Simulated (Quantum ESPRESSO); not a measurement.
# Carriers in LaSb (invented, zincblende type), part 3 of 6

Wanted: the gap, valleys, effective masses and constant-relaxation-time transport of LaSb (invented, zincblende type).

Quantum ESPRESSO 7.5; DFT PBE, scalar-relativistic, plane waves, GBRV ultrasoft pseudopotentials.

So far, gap on the ground-state mesh (eV): step 2 (a first look on a coarse mesh) 1.28; step 3 (relaxing the structure) 1.33. The relaxed cell has a = 7.279 Å (conventional setting).

### 4. Ground state

The self-consistent density of the unstrained cell, on which its band runs build.

File scf.in:

```
 &control
    calculation='scf',
    prefix='x',
    outdir='./tmp',
    pseudo_dir='./pseudo',
    tprnfor=.true.,
    tstress=.true.,
 /
 &system
    ibrav=0,
    nat=2,
    ntyp=2,
    ecutwfc=40.0,
    ecutrho=240.0,
    occupations='fixed',
    nbnd=15,
 /
 &electrons
    conv_thr=1.0d-12,
    mixing_beta=0.7,
    electron_maxstep=100,
 /
ATOMIC_SPECIES
 La    138.9055  La.upf
 Sb    121.7600  Sb.upf
CELL_PARAMETERS angstrom
     0.000000000    3.639674833    3.639674833
     3.639674833    0.000000000    3.639674833
     3.639674833    3.639674833    0.000000000
ATOMIC_POSITIONS crystal
 La     0.000000000   0.000000000   0.000000000
 Sb     0.250000000   0.250000000   0.250000000
K_POINTS automatic
 6 6 6 0 0 0
```

Run with:

```bash
$ OMP_NUM_THREADS=1 mpirun -n 4 pw.x -nk 4 -in scf.in > scf.out
```

What it wrote:

```text
[banner, memory and clock lines left out]
Program PWSCF v.7.5

     Message from routine setup:
     using ibrav=0 with symmetry is DISCOURAGED, use correct ibrav instead

     G-vector sticks info

     bravais-lattice index     =            0
     lattice parameter (alat)  =       9.7269  a.u.
     unit-cell volume          =     650.7503 (a.u.)^3
     number of atoms/cell      =            2
     number of atomic types    =            2
     number of electrons       =        26.00
     number of Kohn-Sham states=           15
     kinetic-energy cutoff     =      40.0000  Ry
     charge density cutoff     =     240.0000  Ry
     scf convergence threshold =      1.0E-12
     mixing beta               =       0.7000
     number of iterations used =            8  plain     mixing
     Exchange-correlation=  SLA  PW   PBX  PBC
                           (   1   4   3   4   0   0   0)

     celldm(1)=   9.726945  celldm(2)=   0.000000  celldm(3)=   0.000000
     celldm(4)=   0.000000  celldm(5)=   0.000000  celldm(6)=   0.000000

     crystal axes: (cart. coord. in units of alat)
               a(1) = (   0.000000   0.707107   0.707107 )
               a(2) = (   0.707107   0.000000   0.707107 )
               a(3) = (   0.707107   0.707107   0.000000 )

     reciprocal axes: (cart. coord. in units 2 pi/alat)
               b(1) = ( -0.707107  0.707107  0.707107 )
               b(2) = (  0.707107 -0.707107  0.707107 )
               b(3) = (  0.707107  0.707107 -0.707107 )

     PseudoPot. # 1 for La read from file:
     ./pseudo/La.upf
     Pseudo is Ultrasoft + core correction, Zval = 11.0
     Using radial grid of  995 points,  8 beta functions with:
                l(1) =   0
                l(2) =   0
                l(3) =   1
                l(4) =   1
                l(5) =   2
                l(6) =   2
                l(7) =   3
                l(8) =   3
     Q(r) pseudized with  8 coefficients,  rinner =    1.700   1.700   1.700
                                                       1.700   1.700   1.700
                                                       1.700

     PseudoPot. # 2 for Sb read from file:
     ./pseudo/Sb.upf
     Pseudo is Ultrasoft + core correction, Zval = 15.0
     Using radial grid of  891 points,  6 beta functions with:
                l(1) =   0
                l(2) =   0
                l(3) =   1
                l(4) =   1
                l(5) =   2
                l(6) =   2
     Q(r) pseudized with  8 coefficients,  rinner =    1.350   1.350   1.350
                                                       1.350   1.350

     atomic species   valence    mass     pseudopotential
     La               11.00   138.90550     La( 1.00)
     Sb               15.00   121.76000     Sb( 1.00)

     24 Sym. Ops. (no inversion) found

   Cartesian axes

     site n.     atom                  positions (alat units)
         1        La     tau(   1) = (   0.0000000   0.0000000   0.0000000  )
         2        Sb     tau(   2) = (   0.3535534   0.3535534   0.3535534  )

     number of k points=    16
                       cart. coord. in units 2pi/alat
        k(    1) = (   0.0000000   0.0000000   0.0000000), wk =   0.0092593
        k(    2) = (   0.1178511   0.1178511  -0.1178511), wk =   0.0740741
        k(    3) = (   0.2357023   0.2357023  -0.2357023), wk =   0.0740741
        k(    4) = (  -0.3535534  -0.3535534   0.3535534), wk =   0.0370370
        k(    5) = (   0.2357023   0.0000000  -0.0000000), wk =   0.0555556
        k(    6) = (   0.3535534   0.1178511  -0.1178511), wk =   0.2222222
        k(    7) = (  -0.2357023  -0.4714045   0.4714045), wk =   0.2222222
        k(    8) = (  -0.1178511  -0.3535534   0.3535534), wk =   0.2222222
        k(    9) = (   0.0000000  -0.2357023   0.2357023), wk =   0.1111111
        k(   10) = (   0.4714045   0.0000000  -0.0000000), wk =   0.0555556
        k(   11) = (  -0.1178511  -0.5892557   0.5892557), wk =   0.2222222
        k(   12) = (  -0.0000000  -0.4714045   0.4714045), wk =   0.1111111
        k(   13) = (  -0.7071068   0.0000000   0.0000000), wk =   0.0277778
        k(   14) = (  -0.2357023  -0.4714045   0.7071068), wk =   0.2222222
        k(   15) = (  -0.1178511  -0.3535534   0.5892557), wk =   0.2222222
        k(   16) = (  -0.7071068   0.2357023   0.0000000), wk =   0.1111111

     Dense  grid:    40821 G-vectors     FFT dimensions: (  48,  48,  48)

     Smooth grid:    22219 G-vectors     FFT dimensions: (  40,  40,  40)

     Check: negative core charge=   -0.000004

     Initial potential from superposition of free atoms

     starting charge      24.9679, renormalised to      26.0000

     negative rho (up, down):  7.470E-02 0.000E+00
     Starting wfcs are   29 randomized atomic wfcs

     per-process dynamical memory:    39.3 Mb

     Self-consistent Calculation

     iteration #  1     ecut=    40.00 Ry     beta= 0.70
     Davidson diagonalization with overlap
     ethr =  1.00E-02,  avg # of iterations =  2.0

     negative rho (up, down):  6.265E-02 0.000E+00

     total energy              =    -287.51685415 Ry
     estimated scf accuracy    <       0.36643021 Ry

     iteration #  2     ecut=    40.00 Ry     beta= 0.70
     Davidson diagonalization with overlap
     ethr =  1.41E-03,  avg # of iterations =  2.0

     negative rho (up, down):  5.837E-02 0.000E+00

     total energy              =    -287.61656337 Ry
     estimated scf accuracy    <       0.04272982 Ry

     iteration #  3     ecut=    40.00 Ry     beta= 0.70
     Davidson diagonalization with overlap
     ethr =  1.64E-04,  avg # of iterations =  7.8

     negative rho (up, down):  5.212E-02 0.000E+00

     total energy              =    -287.62644625 Ry
     estimated scf accuracy    <       0.00586976 Ry

     iteration #  4     ecut=    40.00 Ry     beta= 0.70
     Davidson diagonalization with overlap
     c_bands:  1 eigenvalues not converged
     ethr =  2.26E-05,  avg # of iterations =  9.5

     negative rho (up, down):  5.047E-02 0.000E+00

     total energy              =    -287.62826360 Ry
     estimated scf accuracy    <       0.00077358 Ry

     iteration #  5     ecut=    40.00 Ry     beta= 0.70
     Davidson diagonalization with overlap
     ethr =  2.98E-06,  avg # of iterations =  6.2

     negative rho (up, down):  5.112E-02 0.000E+00

     total energy              =    -287.62836126 Ry
     estimated scf accuracy    <       0.00004622 Ry

     iteration #  6     ecut=    40.00 Ry     beta= 0.70
     Davidson diagonalization with overlap
     ethr =  1.78E-07,  avg # of iterations =  6.8

     negative rho (up, down):  5.109E-02 0.000E+00

     total energy              =    -287.62838840 Ry
     estimated scf accuracy    <       0.00001075 Ry

     iteration #  7     ecut=    40.00 Ry     beta= 0.70
     Davidson diagonalization with overlap
     ethr =  4.14E-08,  avg # of iterations =  4.1

     negative rho (up, down):  5.118E-02 0.000E+00

     total energy              =    -287.62839200 Ry
     estimated scf accuracy    <       0.00000063 Ry

     iteration #  8     ecut=    40.00 Ry     beta= 0.70
     Davidson diagonalization with overlap
     ethr =  2.41E-09,  avg # of iterations =  4.0

     negative rho (up, down):  5.119E-02 0.000E+00

     total energy              =    -287.62839226 Ry
     estimated scf accuracy    <       0.00000002 Ry

     iteration #  9     ecut=    40.00 Ry     beta= 0.70
     Davidson diagonalization with overlap
     ethr =  7.36E-11,  avg # of iterations =  5.6

     negative rho (up, down):  5.119E-02 0.000E+00

     total energy              =    -287.62839228 Ry
     estimated scf accuracy    <          6.6E-09 Ry

     iteration # 10     ecut=    40.00 Ry     beta= 0.70
     Davidson diagonalization with overlap
     ethr =  2.56E-11,  avg # of iterations =  3.9

     negative rho (up, down):  5.119E-02 0.000E+00

     total energy              =    -287.62839228 Ry
     estimated scf accuracy    <          3.5E-11 Ry

     iteration # 11     ecut=    40.00 Ry     beta= 0.70
     Davidson diagonalization with overlap
     ethr =  1.34E-13,  avg # of iterations =  7.4

     negative rho (up, down):  5.119E-02 0.000E+00

     total energy              =    -287.62839228 Ry
     estimated scf accuracy    <          1.5E-11 Ry

     iteration # 12     ecut=    40.00 Ry     beta= 0.70
     Davidson diagonalization with overlap
     ethr =  1.00E-13,  avg # of iterations =  3.1

     negative rho (up, down):  5.119E-02 0.000E+00

     End of self-consistent calculation

          k = 0.0000 0.0000 0.0000 (  2733 PWs)   bands (ev):

   -27.0886 -21.4201 -21.4201 -21.4201 -21.4035 -21.4035 -10.6953 -10.6953
   -10.6953  -2.2620   4.6223   4.6223   4.6223   7.2166   8.0128

          k = 0.1179 0.1179-0.1179 (  2770 PWs)   bands (ev):

   -27.0880 -21.4199 -21.4199 -21.4187 -21.4035 -21.4035 -10.7270 -10.6995
   -10.6995  -2.1525   4.4191   4.7092   4.7092   7.4917   7.7676

          k = 0.2357 0.2357-0.2357 (  2785 PWs)   bands (ev):

   -27.0867 -21.4196 -21.4196 -21.4159 -21.4035 -21.4035 -10.7892 -10.7079
   -10.7079  -1.9368   4.2817   4.8649   4.8649   7.7239   7.7247

          k =-0.3536-0.3536 0.3536 (  2788 PWs)   bands (ev):

   -27.0861 -21.4194 -21.4194 -21.4145 -21.4035 -21.4035 -10.8197 -10.7120
   -10.7120  -1.8316   4.3329   4.9293   4.9293   7.6604   7.7607

          k = 0.2357 0.0000-0.0000 (  2754 PWs)   bands (ev):

   -27.0878 -21.4198 -21.4198 -21.4185 -21.4036 -21.4034 -10.7287 -10.7053
   -10.7053  -2.1156   4.2882   4.7895   4.7895   7.4526   7.6028

          k = 0.3536 0.1179-0.1179 (  2790 PWs)   bands (ev):

   -27.0867 -21.4195 -21.4194 -21.4162 -21.4036 -21.4034 -10.7754 -10.7152
   -10.7145  -1.9345   4.1626   4.9133   4.9715   7.3299   7.8091

          k =-0.2357-0.4714 0.4714 (  2792 PWs)   bands (ev):

   -27.0859 -21.4192 -21.4192 -21.4143 -21.4036 -21.4034 -10.8121 -10.7271
   -10.7179  -1.7928   4.3403   4.8656   5.0591   7.4255   7.7355

          k =-0.1179-0.3536 0.3536 (  2779 PWs)   bands (ev):

   -27.0861 -21.4194 -21.4192 -21.4147 -21.4035 -21.4035 -10.8025 -10.7296
   -10.7121  -1.8282   4.3837   4.7975   4.9869   7.5667   7.6465

          k = 0.0000-0.2357 0.2357 (  2790 PWs)   bands (ev):

   -27.0871 -21.4197 -21.4195 -21.4170 -21.4035 -21.4034 -10.7598 -10.7163
   -10.7029  -2.0071   4.2911   4.8153   4.8156   7.5874   7.6362

          k = 0.4714 0.0000-0.0000 (  2798 PWs)   bands (ev):

   -27.0861 -21.4190 -21.4190 -21.4152 -21.4037 -21.4032 -10.7934 -10.7253
   -10.7253  -1.8252   3.9405   5.2191   5.2191   6.9571   7.8206

          k =-0.1179-0.5893 0.5893 (  2784 PWs)   bands (ev):

   -27.0855 -21.4189 -21.4189 -21.4138 -21.4037 -21.4032 -10.8136 -10.7398
   -10.7295  -1.7184   4.0343   5.2416   5.3517   6.9799   7.7308

          k =-0.0000-0.4714 0.4714 (  2774 PWs)   bands (ev):

   -27.0855 -21.4190 -21.4190 -21.4135 -21.4036 -21.4034 -10.8084 -10.7518
   -10.7229  -1.7192   4.4007   4.8491   5.2253   7.0409   7.7134

          k =-0.7071 0.0000 0.0000 (  2778 PWs)   bands (ev):

   -27.0853 -21.4187 -21.4187 -21.4135 -21.4038 -21.4032 -10.8248 -10.7352
   -10.7352  -1.6826   3.8621   5.5202   5.5202   6.9192   7.7105

          k =-0.2357-0.4714 0.7071 (  2781 PWs)   bands (ev):

   -27.0859 -21.4192 -21.4190 -21.4145 -21.4036 -21.4033 -10.7995 -10.7371
   -10.7207  -1.7903   4.2157   4.8947   5.2024   7.2408   7.6879

          k =-0.1179-0.3536 0.5893 (  2778 PWs)   bands (ev):

   -27.0855 -21.4191 -21.4189 -21.4136 -21.4036 -21.4034 -10.8099 -10.7468
   -10.7265  -1.7191   4.5184   4.6307   5.3373   7.0552   7.7093

          k =-0.7071 0.2357 0.0000 (  2770 PWs)   bands (ev):

   -27.0853 -21.4189 -21.4187 -21.4133 -21.4037 -21.4033 -10.8148 -10.7455
   -10.7356  -1.6826   4.1907   4.9970   5.5355   6.8658   7.7010

     highest occupied, lowest unoccupied level (ev):     5.5355    6.8658

!    total energy              =    -287.62839228 Ry
     estimated scf accuracy    <          4.6E-13 Ry

     The total energy is the sum of the following terms:
     one-electron contribution =    -138.45084015 Ry
     hartree contribution      =      78.63688710 Ry
     xc contribution           =     -93.25466810 Ry
     ewald contribution        =    -134.55977113 Ry

     convergence has been achieved in  12 iterations

     negative rho (up, down):  5.119E-02 0.000E+00

     Forces acting on atoms (cartesian axes, Ry/au):

     atom    1 type  1   force =     0.00000000    0.00000000    0.00000000
     atom    2 type  2   force =     0.00000000   -0.00000000   -0.00000000

     Total force =     0.000000     Total SCF correction =     0.000000

     Computing stress (Cartesian axis) and pressure

     negative rho (up, down):  5.119E-02 0.000E+00
          total   stress  (Ry/bohr**3)                   (kbar)     P=        0.31
   0.00000211   0.00000000  -0.00000000            0.31        0.00       -0.00
   0.00000000   0.00000211   0.00000000            0.00        0.31        0.00
  -0.00000000   0.00000000   0.00000211           -0.00        0.00        0.31

     XML data file, charge density, pseudopotentials, collected wavefunctions
```

It took 12 s on 4 MPI ranks of Arm Neoverse V1, shared host; peak memory 0.19 GiB; 46 s of CPU time.

At this level the gap is 1.33 eV on the k-mesh of the self-consistent run, which can miss the band edges.

[end of part 3 of 6]

[Launcher and loader lines and one remark on files are left out of these logs.]

[Logs are printed without paths, hosts, clocks, repeated set-up lines and the standing remarks that a program may print on its own settings, such as how far it seeks lower states.]

[Hosts, paths, dates, database ids (printed as entryN), source tags and the programs' standing remarks are cut or masked in the printed files.]
